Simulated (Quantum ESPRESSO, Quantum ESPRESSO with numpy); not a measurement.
## GeF2 (invented, CdI2 type): Seebeck coefficient, 900 K against p-type doping, fitted and tested on a withheld row

System: GeF2 (invented, CdI2 type), 1 Ge and 2 F in the cell, space group P-3m1. Cell as run: a = 3.348, b = 3.348, c = 4.192 Å, angles 90.0, 90.0, 120.0°, 3 atoms. From the study “GeF2 (invented, CdI2 type): band edges, effective masses and transport”.

Method: DFT LDA, scalar-relativistic, plane waves, PseudoDojo norm-conserving pseudopotentials (Quantum ESPRESSO 7.5). Settings shared by all rows: cutoff 84 Ry. Semilocal functionals usually give gaps that are too small, and light masses that are too light along with them. Spin–orbit coupling is left out, which can shift and split bands of the heavier elements. The structure was built on a prototype and is not known to exist; its stability against other structures was not tested.

Mean of the diagonal.

Computed values, one withheld:

```tsv
p-type doping (cm⁻³)	Seebeck coefficient, 900 K (μV/K)
1.000e17	998.8
1.000e18	?
3.000e18	715.6
1.000e19	612.0
3.000e19	517.6
1.000e20	414.9
3.000e20	323.1
1.000e21	228.9
```

Q: Choose a law, fit it, and give the withheld Seebeck coefficient, 900 K (p-type doping = 1.000e18 cm⁻³).

**Law.** For a non-degenerate semiconductor the Seebeck coefficient moves by (k/e) ln 10 = 198 μV/K for each decade of carriers, a straight line in log10 n. Only rows with |S| over 200 μV/K (a picked bound, near the onset of degeneracy) and past any maximum of |S| are used. In symbols, S = c0 + c1 log10 n, with Seebeck coefficient, 900 K in μV/K.

**Fit.** Least squares on 7 rows: the means are 19.3473 for log10 n and 544.414 for the value; the sums about the means are Sxx = 10.8383 and Sxy = -2098.52. So c1 = Sxy/Sxx = -193.62 and c0 = 544.414 − c1 × 19.3473 = 4290.43.

```tsv
p-type doping (cm⁻³)	log10 n	computed	fit	computed − fit
1.000e17	17	998.8	998.89	-0.09
3.000e18	18.477	715.6	712.91	2.69
1.000e19	19	612.0	611.65	0.35
3.000e19	19.477	517.6	519.29	-1.69
1.000e20	20	414.9	418.03	-3.13
3.000e20	20.477	323.1	325.67	-2.57
1.000e21	21	228.9	224.41	4.49
```

The slope is -194 μV/K a decade, 98 % of the non-degenerate 198.

**Prediction.** At p-type doping = 1.000e18 cm⁻³, log10 n = 18, so the law predicts 805.27 μV/K. The computed value is 810.2 μV/K, 4.93 above the prediction (0.6 % of it). The row lies between fitted rows, so this is an interpolation. The miss is 1.9 times the rms residual of the fit, 2.59.

Measured cost of this study's runs, whether or not they are used above (Quantum ESPRESSO's pw.x, LDA, GeF2, 3 atoms, cutoff 84 Ry), all on 4 MPI ranks of Arm Neoverse V1, shared host:

| run | k-mesh | dense mesh | runs | wall time |
| --- | --- | --- | --- | --- |
| SCF | 9×9×4 | – | 1 | 9.2 s |
| cell relaxation | 9×9×6 | – | 1 | 4.1 min |
| SCF | 9×9×6 | – | 1 | 18 s |
| states at fixed density | 18×18×12 | 18×18×12 | 1 | 62 s |
| bands at fixed density | – | – | 2 | 12 to 18 s each |

Each time is that of one step. Some steps read the files of earlier runs, which need not all be listed here.

[Launcher and loader lines and one remark on files are left out of these logs.]

[Logs are printed without paths, hosts, clocks, repeated set-up lines and the standing remarks that a program may print on its own settings, such as how far it seeks lower states.]

[Hosts, paths, dates, database ids (printed as entryN), source tags and the programs' standing remarks are cut or masked in the printed files.]
